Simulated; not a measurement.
**From contact to tunnelling in a linear Na chain**

Wanted: the passage from contact to tunnelling in a linear Na chain.

Method: DFT revPBE, plane waves, PAW; relaxation of a chain's period, in the first sound run; inputs show where later runs differ.

## (1) The structure

The cell holds 1 atom: 1 Na. Its edges and angles: a = 7.500 Å, b = 7.500 Å, c = 3.088 Å, α = 90.0°, β = 90.0°, γ = 90.0°. Vacuum lies along a and b. The structure's axis is c.

## (2) Relaxing the period

Band widths follow the bond lengths, so the chain is relaxed first. The atoms and the third cell vector are free; the box across stays fixed as vacuum. Moments are seeded so that a magnetic state can form if it lies lower. A Fermi-Dirac smearing is set since the result may be a metal. The pressure printed is a third of the stress's trace over the whole box, vacuum included; only the stress along the axis is relaxed.

input.yaml

```yaml
crystal:
  lattice:
    - [7.5, 0.0, 0.0]
    - [0.0, 7.5, 0.0]
    - [0.0, 0.0, 3.0876]
  atoms:
    - { symbol: Na, position: [0.5, 0.5, 0.0], spin: 0.5 }
magnetization:
  spin_polarized: true
kpoints:
  mp_grid: { grid: [1, 1, 26] }
scf:
  occupations: { method: fermi_dirac, width: 0.05 }
hamiltonian:
  xc: revpbe
relax:
  cell: { fix: [a, b, alpha, beta, gamma] }
  max_steps: 60
```

Launch:

```sh
> dft run input.yaml --threads 4 --pin off --max-ram 8192MiB --backend cpu --events-out ev --progress --plain --runs-dir out
```

Numbers of over 12 decimals in the logs are rounded to 6 here.

The log of the run:

```text
Engine: dft, aarch64-unknown-linux-gnu
Pseudopotentials: kind: paw
Pseudopotential: Na, paw, valence charge 9, recommended cutoff 420 eV (normal), Na.paw
Functional definition: revPBE
  parameter kappa = 1.245
  parameter beta = 0.066725
  exchange = pbe_x(kappa = kappa, mu = beta*pi^2/3)
  correlation = pbe_c(beta = beta)
Crystal: 1 atoms, lattice volume = 173.678 Å³
Basis set: ecut = 420 eV, 3395 PW (Γ), exchange–correlation on 108×108×48 points (8 copies of the dense FFT grid, shifted against one another)
Bands: 9, of which v1, the nominal top of the filled ones, is band 5 counted from 1 (4 counted from 0)
Symmetry: 16 space group operations
Space group: P4/mmm (ITA 123), of the structure as read, at distance tolerance 5.6e-5 Å
Magnetic group: BNS 123.339 (UNI 999), of the structure as read, at distance tolerance 5.6e-5 Å
k-points: 14 of 26
Non-local potential: Na, projectors of the file, l = 0: 3, l = 1: 2, l = 2: 1
PAW form: soft (Blöchl's): semilocal exchange-correlation on the pseudo side does not see the compensation charge
PAW frozen core: Na, regenerated for the run's functional, and the local potential with it (the file was generated under x = pbe(κ = 0.804, μ = 0.219515), c = pbe(β = 0.066725))
PAW one-centre angular grid: Na, 110 points (default); XC on 64 Gauss nodes
Initial density: superposition of atomic densities (neutral atoms: chi_scale 0, normalization atom)
Starting moments: Σ|m| = 0.5 μB on 1 of 1 site
Initial wavefunctions: pseudopotential atomic-orbital guess
Functional: x = revpbe(κ = 1.245, μ = 0.219515), c = pbe(β = 0.066725)
iter 1 solved again at ethr=7.56e-5 eV; its pass at ethr=3.10e-3 eV (dr2=6.80e-3 eV) is discarded
SCF iter   1: F=—  HF=-1487.811551 eV  |F-HF|=—  |Δ(HF+E_count)|=         —  Δρ=1.65e-2 (↑1.65e-2 ↓1.61e-2)  dr2=6.95e-3  dr2_m=4.23e-1  M=0.015 μB ∫|m|=0.032 μB  β_m=0.30  ethr=7.56e-5  ⟨swp⟩=1.2  Hψ=2015  notcnv=0
preconditioner: auto → none  [insulator: Δε(μ)=0.204 eV  Ē_g=4.121 eV  σ=0.050 eV  W_gap=0.77  n_scr=8 (ndim 8)  ℏωp=2.8 eV  f_vac=0.529  D(μ)=0.37/eV (n_scr^D=0)  ε∞_Penn≈1.5]
SCF iter   2: F=—  HF=-1487.863022 eV  |F-HF|=—  |Δ(HF+E_count)|=   5.15e-2  Δρ=1.17e-2 (↑1.17e-2 ↓1.15e-2)  dr2=3.83e-3  dr2_m=2.14e-1  M=0.011 μB ∫|m|=0.024 μB  β_m=0.30  ethr=7.56e-5  ⟨swp⟩=2.5  Hψ=420  notcnv=0
SCF iter   3: F=—  HF=-1487.891501 eV  |F-HF|=—  |Δ(HF+E_count)|=   2.85e-2  Δρ=8.31e-3 (↑8.21e-3 ↓8.31e-3)  dr2=8.67e-5  dr2_m=1.09e-1  M=0.008 μB ∫|m|=0.017 μB  β_m=0.30  ethr=4.25e-5  ⟨swp⟩=2.2  Hψ=439  notcnv=0
SCF iter   4: F=—  HF=-1487.903852 eV  |F-HF|=—  |Δ(HF+E_count)|=   1.24e-2  Δρ=5.90e-3 (↑5.88e-3 ↓5.90e-3)  dr2=6.78e-6  dr2_m=5.52e-2  M=0.006 μB ∫|m|=0.013 μB  β_m=0.30  ethr=9.63e-7  ⟨swp⟩=2.0  Hψ=381  notcnv=0
SCF iter   5: F=—  HF=-1487.910050 eV  |F-HF|=—  |Δ(HF+E_count)|=   6.20e-3  Δρ=4.20e-3 (↑4.20e-3 ↓4.19e-3)  dr2=1.06e-6  dr2_m=2.80e-2  M=0.004 μB ∫|m|=0.009 μB  β_m=0.30  ethr=7.53e-8  ⟨swp⟩=2.0  Hψ=381  notcnv=0
SCF iter   6: F=—  HF=-1487.913187 eV  |F-HF|=—  |Δ(HF+E_count)|=   3.14e-3  Δρ=2.99e-3 (↑2.99e-3 ↓2.99e-3)  dr2=1.77e-7  dr2_m=1.43e-2  M=0.003 μB ∫|m|=0.007 μB  β_m=0.30  ethr=1.18e-8  ⟨swp⟩=3.1  Hψ=485  notcnv=0
Mixer restart at iter 6: flushing history
spin-set hold released at iteration 6 (site moments contracting): the magnetisation degrees of freedom join the quasi-Newton model from the next iteration; the mixer history was flushed
SCF iter   7: F=—  HF=-1487.914774 eV  |F-HF|=—  |Δ(HF+E_count)|=   1.59e-3  Δρ=2.14e-3 (↑2.14e-3 ↓2.14e-3)  dr2=8.78e-8  dr2_m=7.26e-3  M=0.002 μB ∫|m|=0.005 μB  β_m=0.65  ethr=1.97e-9  ⟨swp⟩=3.0  Hψ=493  notcnv=0
SCF iter   8: F=—  HF=-1487.916421 eV  |F-HF|=—  |Δ(HF+E_count)|=   1.65e-3  Δρ=2.44e-5 (↑2.44e-5 ↓2.38e-5)  dr2=3.89e-9  dr2_m=9.22e-7  M=0.000 μB ∫|m|=0.000 μB  β_m=0.82  ethr=9.75e-10  ⟨swp⟩=3.0  Hψ=509  notcnv=0
SCF iter   9: F=—  HF=-1487.916421 eV  |F-HF|=—  |Δ(HF+E_count)|=   2.39e-7  Δρ=6.19e-6 (↑5.69e-6 ↓6.19e-6)  dr2=8.38e-10  dr2_m=5.60e-8  M=0.000 μB ∫|m|=0.000 μB  β_m=0.91  ethr=4.33e-11  ⟨swp⟩=4.0  Hψ=676  notcnv=0
SCF iter  10: F=—  HF=-1487.916421 eV  |F-HF|=—  |Δ(HF+E_count)|=   2.09e-7  Δρ=8.60e-7 (↑8.60e-7 ↓7.32e-7)  dr2=1.31e-9  dr2_m=3.48e-10  M=0.000 μB ∫|m|=0.000 μB  β_m=0.79  ethr=9.31e-12  ⟨swp⟩=3.5  Hψ=634  notcnv=0
SCF iter  11: F=—  HF=-1487.916421 eV  |F-HF|=—  |Δ(HF+E_count)|=   2.56e-9  Δρ=3.36e-7 (↑3.25e-7 ↓3.36e-7)  dr2=1.39e-11  dr2_m=1.67e-10  M=0.000 μB ∫|m|=0.000 μB  β_m=0.90  ethr=9.31e-12  ⟨swp⟩=3.0  Hψ=605  notcnv=0
SCF iter  12: F=-1487.916421 eV  HF=-1487.916421 eV  |F-HF|=8.21e-11  |Δ(HF+E_count)|=   3.67e-9  Δρ=3.28e-8 (↑3.25e-8 ↓3.28e-8)  dr2=4.12e-14  dr2_m=1.69e-12  M=0.000 μB ∫|m|=0.000 μB  ethr=1.00e-12  ⟨swp⟩=2.5  Hψ=506  notcnv=0
WARN: the starting moments were not kept: the SCF closed with an absolute magnetisation of 2.5e-6 μB, where they sum to 0.5 μB in size (1 site). That is at most 0.1 of that sum. Measured as dr2_m measures the in/out step, that magnetisation stands 5.1e-13 eV from none, at or under the dr2_threshold of 1.0e-7 eV: it is no larger than a step whose dr2_m would equal this threshold. The system may hold no moment; this SC [...]
SCF 1 converged in 12 iterations: F = -1487.916421 eV  dr2 = 4.12e-14
  greatest PAW one-centre occupation: 0.999 electrons in one spin orbital (limit 2), on the Na atom at site 0 (counted from 0), in its partial waves of l = 0
relax step   1: F+E_penalty+E_count = -1487.91642147 eV  Δ(F+E_penalty+E_count) = +0.000e0 eV  max|allowed force component| = 0.000e0 eV/Å  Δτ_max = 0.0000 Å  P = +0.006 GPa  Ω = 173.678 Å³  fix = [a, b, alpha, beta, gamma]  reactions: a -0.355, b -0.355 GPa  (12 SCF iters, dr2 threshold 1.00e-7 eV, accepted)
Crystal: 1 atoms, lattice volume = 175.781 Å³
Basis set: ecut = 420 eV, 3451 PW (Γ), exchange–correlation on 108×108×48 points (8 copies of the dense FFT grid, shifted against one another)
Initial density: handed on by an earlier stage of this run
Starting moments: Σ|m| = 0.5 μB on 1 of 1 site; this step starts from the density that it was given
Initial wavefunctions: those handed on with the density
iter 1 solved again at ethr=1.07e-7 eV; its pass at ethr=3.10e-3 eV (dr2=9.64e-6 eV) is discarded
SCF iter   1: F=—  HF=-1487.925266 eV  |F-HF|=—  |Δ(HF+E_count)|=         —  Δρ=1.86e-4 (↑1.86e-4 ↓1.76e-4)  dr2=5.74e-6  dr2_m=5.25e-5  M=-0.000 μB ∫|m|=0.001 μB  β_m=0.30  ethr=1.07e-7  ⟨swp⟩=3.3  Hψ=2292  notcnv=0
[...]
SCF iter   2: F=—  HF=-1487.944761 eV  |F-HF|=—  |Δ(HF+E_count)|=   1.59e-3  Δρ=8.67e-5 (↑8.67e-5 ↓8.67e-5)  dr2=4.41e-5  dr2_m=2.98e-12  M=-0.000 μB ∫|m|=0.000 μB  β_m=0.33  ethr=1.11e-5  ⟨swp⟩=2.1  Hψ=394  notcnv=0
SCF iter   3: F=—  HF=-1487.947825 eV  |F-HF|=—  |Δ(HF+E_count)|=   3.06e-3  Δρ=6.14e-5 (↑6.14e-5 ↓6.13e-5)  dr2=7.21e-5  dr2_m=1.76e-12  M=-0.000 μB ∫|m|=0.000 μB  β_m=0.33  ethr=4.90e-7  ⟨swp⟩=2.5  Hψ=406  notcnv=0
SCF iter   4: F=—  HF=-1487.951325 eV  |F-HF|=—  |Δ(HF+E_count)|=   3.50e-3  Δρ=4.12e-5 (↑4.12e-5 ↓4.12e-5)  dr2=3.34e-5  dr2_m=1.03e-12  M=-0.000 μB ∫|m|=0.000 μB  β_m=0.66  ethr=4.90e-7  ⟨swp⟩=2.1  Hψ=362  notcnv=0
SCF iter   5: F=—  HF=-1487.956945 eV  |F-HF|=—  |Δ(HF+E_count)|=   5.62e-3  Δρ=1.70e-5 (↑1.70e-5 ↓1.70e-5)  dr2=1.40e-5  dr2_m=3.29e-13  M=-0.000 μB ∫|m|=0.000 μB  β_m=0.83  ethr=3.71e-7  ⟨swp⟩=2.6  Hψ=408  notcnv=0
SCF iter   6: F=—  HF=-1487.958129 eV  |F-HF|=—  |Δ(HF+E_count)|=   1.18e-3  Δρ=1.17e-5 (↑1.17e-5 ↓1.17e-5)  dr2=1.09e-5  dr2_m=1.09e-13  M=-0.000 μB ∫|m|=0.000 μB  β_m=0.92  ethr=1.56e-7  ⟨swp⟩=1.9  Hψ=334  notcnv=0
SCF iter   7: F=—  HF=-1487.958384 eV  |F-HF|=—  |Δ(HF+E_count)|=   2.55e-4  Δρ=1.22e-5 (↑1.22e-5 ↓1.22e-5)  dr2=1.22e-5  dr2_m=1.06e-14  M=-0.000 μB ∫|m|=0.000 μB  β_m=0.81  ethr=1.21e-7  ⟨swp⟩=1.9  Hψ=334  notcnv=0
SCF iter   8: F=—  HF=-1487.958392 eV  |F-HF|=—  |Δ(HF+E_count)|=   8.14e-6  Δρ=8.92e-6 (↑8.92e-6 ↓8.92e-6)  dr2=6.31e-6  dr2_m=3.60e-15  M=-0.000 μB ∫|m|=0.000 μB  β_m=0.91  ethr=1.21e-7  ⟨swp⟩=1.6  Hψ=268  notcnv=0
SCF iter   9: F=—  HF=-1487.958398 eV  |F-HF|=—  |Δ(HF+E_count)|=   6.66e-6  Δρ=3.77e-6 (↑3.77e-6 ↓3.77e-6)  dr2=1.05e-6  dr2_m=1.57e-15  M=-0.000 μB ∫|m|=0.000 μB  β_m=0.95  ethr=7.01e-8  ⟨swp⟩=1.6  Hψ=270  notcnv=0
SCF iter  10: F=—  HF=-1487.958398 eV  |F-HF|=—  |Δ(HF+E_count)|=   1.92e-7  Δρ=1.34e-6 (↑1.34e-6 ↓1.34e-6)  dr2=1.22e-7  dr2_m=3.63e-15  M=-0.000 μB ∫|m|=0.000 μB  β_m=0.98  ethr=1.17e-8  ⟨swp⟩=1.6  Hψ=270  notcnv=0
SCF iter  11: F=—  HF=-1487.958398 eV  |F-HF|=—  |Δ(HF+E_count)|=   1.76e-7  Δρ=1.46e-7 (↑1.46e-7 ↓1.46e-7)  dr2=1.79e-9  dr2_m=5.39e-15  M=-0.000 μB ∫|m|=0.000 μB  β_m=0.99  ethr=1.35e-9  ⟨swp⟩=1.6  Hψ=270  notcnv=0
SCF iter  12: F=—  HF=-1487.958398 eV  |F-HF|=—  |Δ(HF+E_count)|=   2.22e-8  Δρ=3.84e-8 (↑3.59e-8 ↓3.84e-8)  dr2=4.47e-11  dr2_m=4.50e-15  M=-0.000 μB ∫|m|=0.000 μB  β_m=0.99  ethr=1.99e-11  ⟨swp⟩=1.9  Hψ=276  notcnv=0
SCF iter  13: F=—  HF=-1487.958429 eV  |F-HF|=—  |Δ(HF+E_count)|=   3.08e-5  Δρ=6.84e-7 (↑6.84e-7 ↓6.84e-7)  dr2=1.17e-8  dr2_m=8.82e-17  M=-0.000 μB ∫|m|=0.000 μB  β_m=0.99  ethr=1.00e-12  ⟨swp⟩=7.4  Hψ=1100  notcnv=0
SCF iter  14: F=—  HF=-1487.958429 eV  |F-HF|=—  |Δ(HF+E_count)|=   3.71e-8  Δρ=6.74e-7 (↑6.74e-7 ↓6.73e-7)  dr2=1.16e-8  dr2_m=3.32e-16  M=-0.000 μB ∫|m|=0.000 μB  β_m=0.79  ethr=1.00e-12  ⟨swp⟩=2.1  Hψ=358  notcnv=0
SCF iter  15: F=—  HF=-1487.958429 eV  |F-HF|=—  |Δ(HF+E_count)|=   3.83e-8  Δρ=6.55e-7 (↑6.55e-7 ↓6.55e-7)  dr2=1.11e-8  dr2_m=1.25e-15  M=-0.000 μB ∫|m|=0.000 μB  β_m=0.59  ethr=1.00e-12  ⟨swp⟩=1.9  Hψ=276  notcnv=0
SCF iter  16: F=—  HF=-1487.958429 eV  |F-HF|=—  |Δ(HF+E_count)|=   5.48e-8  Δρ=6.82e-7 (↑6.82e-7 ↓6.81e-7)  dr2=1.21e-8  dr2_m=1.68e-15  M=-0.000 μB ∫|m|=0.000 μB  β_m=0.38  ethr=1.00e-12  ⟨swp⟩=1.9  Hψ=276  notcnv=0
SCF iter  17: F=—  HF=-1487.958430 eV  |F-HF|=—  |Δ(HF+E_count)|=   4.52e-7  Δρ=4.07e-7 (↑4.07e-7 ↓4.07e-7)  dr2=4.27e-9  dr2_m=2.23e-15  M=-0.000 μB ∫|m|=0.000 μB  β_m=0.48  ethr=1.00e-12  ⟨swp⟩=2.9  Hψ=406  notcnv=0
SCF iter  18: F=—  HF=-1487.958430 eV  |F-HF|=—  |Δ(HF+E_count)|=   2.23e-7  Δρ=1.00e-7 (↑9.97e-8 ↓1.00e-7)  dr2=2.55e-10  dr2_m=5.06e-15  M=-0.000 μB ∫|m|=0.000 μB  β_m=0.74  ethr=1.00e-12  ⟨swp⟩=2.9  Hψ=406  notcnv=0
SCF iter  19: F=—  HF=-1487.958430 eV  |F-HF|=—  |Δ(HF+E_count)|=   4.71e-9  Δρ=1.13e-7 (↑1.13e-7 ↓1.13e-7)  dr2=3.29e-10  dr2_m=4.17e-16  M=-0.000 μB ∫|m|=0.000 μB  β_m=0.87  ethr=1.00e-12  ⟨swp⟩=1.9  Hψ=276  notcnv=0
SCF iter  20: F=—  HF=-1487.958430 eV  |F-HF|=—  |Δ(HF+E_count)|=   9.53e-9  Δρ=7.39e-8 (↑7.39e-8 ↓7.39e-8)  dr2=1.38e-10  dr2_m=5.08e-18  M=-0.000 μB ∫|m|=0.000 μB  β_m=0.94  ethr=1.00e-12  ⟨swp⟩=1.9  Hψ=276  notcnv=0
SCF iter  21: F=-1487.958430 eV  HF=-1487.958430 eV  |F-HF|=6.82e-13  |Δ(HF+E_count)|=   8.00e-9  Δρ=5.30e-10 (↑5.30e-10 ↓5.04e-10)  dr2=3.44e-15  dr2_m=8.89e-19  M=0.000 μB ∫|m|=0.000 μB  ethr=1.00e-12  ⟨swp⟩=3.2  Hψ=910  notcnv=0
the starting moments were not kept: the SCF closed with an absolute magnetisation of 2.4e-9 μB, where they sum to 0.5 μB in size (1 site). That is at most 0.1 of that sum. Measured as dr2_m measures the in/out step, that magnetisation stands 1.2e-18 eV from none, at or under the dr2_threshold of 1.0e-11 eV: it is no larger than a step whose dr2_m would equal this threshold.
SCF 6 converged in 21 iterations: F = -1487.958430 eV  dr2 = 3.44e-15
relax step   6: F+E_penalty+E_count = -1487.95842998 eV  Δ(F+E_penalty+E_count) = -5.503e-4 eV  max|allowed force component| = 0.000e0 eV/Å  Δτ_max = 0.0000 Å  P = -0.212 GPa  Ω = 193.265 Å³  fix = [a, b, alpha, beta, gamma]  reactions: a -0.334, b -0.334 GPa  stress off target by 3.05e-2 GPa on what of the cell is left free  SCF on the basis re-selected at this cell (its energy is not comparable with the rows above)  (21 SCF iters)
basis re-selected at this cell: Δ(F+E_penalty+E_count) = -5.503e-4 eV, ΔP = +0.007 GPa vs the last step (what re-selecting the basis moved, of the pressure what is left beyond the Pulay correction that the steps carried, after the strain that the cell walked since its last selection, with what the two solves' SCF thresholds leave and, on support functions, any second-order correction that the steps lacked; it is no measure of the basis error at this ecutwfc). This SCF's stress stands 3.05e-2 GPa from its target on what of the cell is left free (relax.cell.stress_tol is 5.00e-2 GPa) and its largest allowed force component is 0.00e0 eV/Å (relax.f_tol is 1.00e-2 eV/Å): [rest of the remark cut]
SCF converged after 21 iterations
Magnetization: 0.0000 μB (4.5000 up, 4.5000 down)
Absolute magnetization: 0.0000 μB (∫|ρ↑−ρ↓|, with the PAW one-centre terms)
Spin contamination: 0.0000 ħ² per cell (⟨S²⟩ above its minimum at these occupations)
Per-site moments (μB) at R_I (Å): [(7.147031505752968e-11, 1.417279)]
Free energy (F): -1487.958430 eV
Harris-Foulkes:  -1487.958430 eV  (|F-HF|=6.82e-13)
Internal energy: -1487.954076 eV  (E = F + TS)
E sigma→0 (E₀):  -1487.956253 eV
Entropy (-TS):   -0.004354 eV (-4.354 meV/atom)
Fermi energy:    -2.141564 eV
--- Per-component energies (eV) ---
  E_band       = -279.322122
  E_kinetic    = 119.354117
  E_local      = -1974.790083  (includes V_loc(G=0)·N_el)
  E_nonlocal   = 114.798180
  E_hartree    = 774.535152
  E_xc         = -37.758381
  E_vxc        = -48.143476  (∫ρ·V_xc dr)
  E_paw        = -264.837698  (= ΣΔE_a)
  E_vpaw       = -39.611128  (= ΣTr[D̂ρ^β])
  E_aug_tail   = -0.000035  (compensation charges beyond the density's cutoff)
  E_ewald      = -219.237292
  E_core_change = -0.018036  (= ΣΔE_core)
  E_smearing   = -0.004354  (= −TS)
  E_closure    = -0.000000  (closes the sum)
  Σ components = -1487.958430   (vs F -1487.958430, Δ=0.00e0)
--- Forces (eV/Å), atoms counted from 1 ---
  atom   1  Na    -0.00000000    -0.00000000    -0.00000000
  max |Σ_I F_I| component: 3.79e-29 eV/Å
--- Stress (GPa, compression-positive) ---
       -0.333701       0.000000      -0.000000
        0.000000      -0.333701      -0.000000
       -0.000000      -0.000000       0.030479
  P = ⅓ Tr σ = -0.2123 GPa (-2.123 kbar)
--- Relaxed structure (5 steps of the walk, 5 accepted, 1 SCFs on fresh bases) ---
  F+E_penalty+E_count = -1487.95842998 eV   max|allowed force component| = 0.000e0 eV/Å   (the final SCF, on the basis selected at the relaxed cell)
  cell:  # Å, volume = 193.2653 Å³
    - [7.5, 0.0, 0.0]
    - [0.0, 7.5, 0.0]
    - [0.0, 0.0, 3.435827]
  atoms:
    - { symbol: Na, position: [0.5, 0.5, 0.0] }
```

The job ended after 6.4 s (4 threads of Arm Neoverse V1, shared host; peak memory 0.39 GiB; 24 s of CPU time).

The steps of the relaxation:

```tsv
step	energy less that of the first step (eV)	largest force component (eV/Å)	pressure (GPa)	volume (Å³)
1	0.0000	0.0000	0.01	173.68
2	-0.0089	0.0000	-0.02	175.78
3	-0.0331	0.0000	-0.13	184.25
4	-0.0411	0.0000	-0.21	191.76
5	-0.0415	0.0000	-0.22	193.27
6*	-0.0420	0.0000	-0.21	193.27
```

Relaxation steps marked * repeat the geometry before them on a plane-wave basis chosen anew for their cell, so energy and pressure can jump there.

```tsv
cell as run	before	after	change
c (Å)	3.088	3.436	+11.3 %
```

Final coordinates:

```xyz
1
Lattice="7.5000 0.0000 0.0000 0.0000 7.5000 0.0000 0.0000 0.0000 3.4358" Properties=species:S:1:pos:R:3
Na    3.7500    3.7500    0.0000
```

Numbers from this step:

```yaml
energy_at_zero_smearing: -1487.9563 eV
cell_length_along_the_wire: 3.436 Å
```

The cell's length comes to 3.436 Å with no moment.

## (3) Bands of the perfect wire

This step: DFT revPBE, plane waves, PAW; channels and complex bands of a perfect chain.

At the relaxed period the Bloch states of the perfect chain are found at each energy: those that move forward count the open channels, and those that decay describe how a disturbance dies away inside the wire itself. An energy step of 0.035 eV is under the 0.039 eV that the program asks for its thermal average at 300 K.

input.yaml, the sections that differ from step 2:

```yaml
crystal:
  lattice:
    - [7.5, 0.0, 0.0]
    - [0.0, 7.5, 0.0]
    - [0.0, 0.0, 3.4358274549]
  atoms:
    - { symbol: Na, position: [0.5, 0.5, 0.0] }
kpoints:
  mp_grid: { grid: [1, 1, 24] }
output:
  transmission:
    e_range: [-2, 2]
    de: 0.035
    kmesh: [1, 1]
    reduced_basis: true
    leads: [[0, 0]]
# scf, hamiltonian: as in step 2
# magnetization: removed
# relax: removed
```

The log of the run:

```text
[...]
Crystal: 1 atoms, lattice volume = 193.265 Å³
Basis set: ecut = 420 eV, 3787 PW (Γ)
Bands: 9, of which v1, the nominal top of the filled ones, is band 5 counted from 1 (4 counted from 0)
Symmetry: 16 space group operations
[...]
k-points: 13 of 24
[...]
SCF iter   1: F=—  HF=-1487.961555 eV  |F-HF|=—  |Δ(HF+E_count)|=         —  Δρ=1.16e-3  dr2=1.64e-2  ethr=1.77e-3  ⟨swp⟩=5.0  Hψ=717  notcnv=0
[...]
SCF iter   6: F=-1487.957782 eV  HF=-1487.957782 eV  |F-HF|=1.30e-7  |Δ(HF+E_count)|=   8.67e-6  Δρ=3.14e-6  dr2=5.05e-8  ethr=1.11e-9  ⟨swp⟩=3.5  Hψ=545  notcnv=0
SCF 1 converged in 6 iterations: F = -1487.957782 eV  dr2 = 5.05e-8
[...]
transmission: 5 of 30 steps passed
transmission: 10 of 30 steps passed
[...]
transmission: 30 of 30 steps passed
SCF converged after 6 iterations
Free energy (F): -1487.957782 eV
[...]
Internal energy: -1487.951451 eV  (E = F + TS)
E sigma→0 (E₀):  -1487.954616 eV
Entropy (-TS):   -0.006331 eV (-6.331 meV/atom)
Fermi energy:    -2.145821 eV
[...]
--- Band table (eV; the first three rows and the last of 13) ---
[...]
--- Transmission ---
  basis      : 497 plane waves across, 5 finite elements along
  points     : 1, standing for a mesh of 1 x 1
  filling    : by the input's occupations and mesh, since the crystals that have channels conduct as metals do. If one of these is a semiconductor, that mesh has misplaced its level
  energies   : 115 from -2.000000 to 1.990000 eV about the Fermi level, 0.035000 eV apart; the leads are filled to 0.000000 eV, and channels, transmission and decay are at -0.005000 eV
  crystal 0  : Na1, at the sites [0, 0], period 3.4358 Å: whole cells are its period
    offset         : up to 0.0000 Å between an atom of the period and one for which it stands
    filled         : 0.2 meV over the level at which it is neutral
    channels       : 1.000000e0 a spin
    conductance    : 1.3774e14 S/m² at 300 K; may be off by some 0.0 % by where its bands' edges are placed, 0.0 % from the distance to neutral
```

Wall time 6.5 s (4 threads); peak memory 0.39 GiB; 21 s of CPU time.

Reading the cycles: dr2 is the Hartree energy of the density residual (eV), the measure of convergence; HF is the Harris–Foulkes estimate of the energy, which meets the free energy F at convergence.

This step gave:

```
energy at zero smearing                                  : -1487.9546 eV
channels at the energy nearest the Fermi level, one spin : 1
conductance of the lead as this run defines it           : 1.0000 G₀
band gap                                                 : 0 eV
```

Table of open channels of the lead, one spin by energy, zero at the Fermi level:

```tsv
energy (eV)	open channels of the lead, one spin
-0.810	0
-0.705	1
-0.600	1
-0.495	1
-0.390	1
-0.285	1
-0.215	1
-0.110	1
-0.005	1
0.100	1
0.205	1
0.310	1
0.415	1
0.485	1
0.590	1
0.695	1
0.800	1
0.905	1
1.010	1
1.115	1
1.185	1
1.290	1
1.395	1
1.500	1
1.605	1
1.710	1
1.815	1
1.885	1
```

The slowest values at each energy, most degenerate partners merged, listed up to 1.5 1/Å. The Im kz of the slowest decaying states by energy, zero at the Fermi level:

```tsv
energy (eV)	decay 1 (Å⁻¹)	decay 2 (Å⁻¹)	decay 3 (Å⁻¹)	decay 4 (Å⁻¹)
-2.0000	0.550	1.08	1.12	1.19
-1.7550	0.491	1.05	1.10	1.16
-1.5100	0.423	1.01	1.07	1.13
-1.2650	0.342	0.979	1.04	1.11
-0.9850	0.213	0.939	1.01	1.07
-0.7400	0.903	0.979	1.04	1.26
-0.4950	0.864	0.948	1.01	1.24
-0.2500	0.825	0.915	0.978	1.21
-0.0050	0.783	0.881	0.945	1.19
0.2400	0.739	0.846	0.910	1.16
0.4850	0.692	0.809	0.874	1.13
0.7650	0.634	0.764	0.831	1.10
1.0100	0.578	0.722	0.791	1.07
1.2550	0.517	0.678	0.749	1.04
1.5000	0.447	0.630	0.705	1.00
1.7450	0.365	0.579	0.658	0.972
```

By hand: the program gives 1.3774 × 10^14 S/m² over the cell's cross-section of 56.25 Å² = 5.625 × 10^-19 m², so one cell conducts 7.748 × 10^-5 S. Divided by G0 = 2e²/h = 7.748 × 10^-5 S this is 1.000 G0, a resistance of 12.9 kΩ.

At the computed energy nearest the Fermi level there are 1 channel a spin, and the thermal average gives 1.000 G₀.

(Part 1 of 3 ends here.)

[Logs are printed without paths, hosts, clocks, repeated set-up lines and the standing remarks that a program may print on its own settings, such as how far it seeks lower states.]

[Hosts, paths, dates, database ids (printed as entryN), source tags and the programs' standing remarks are cut or masked in the printed files.]
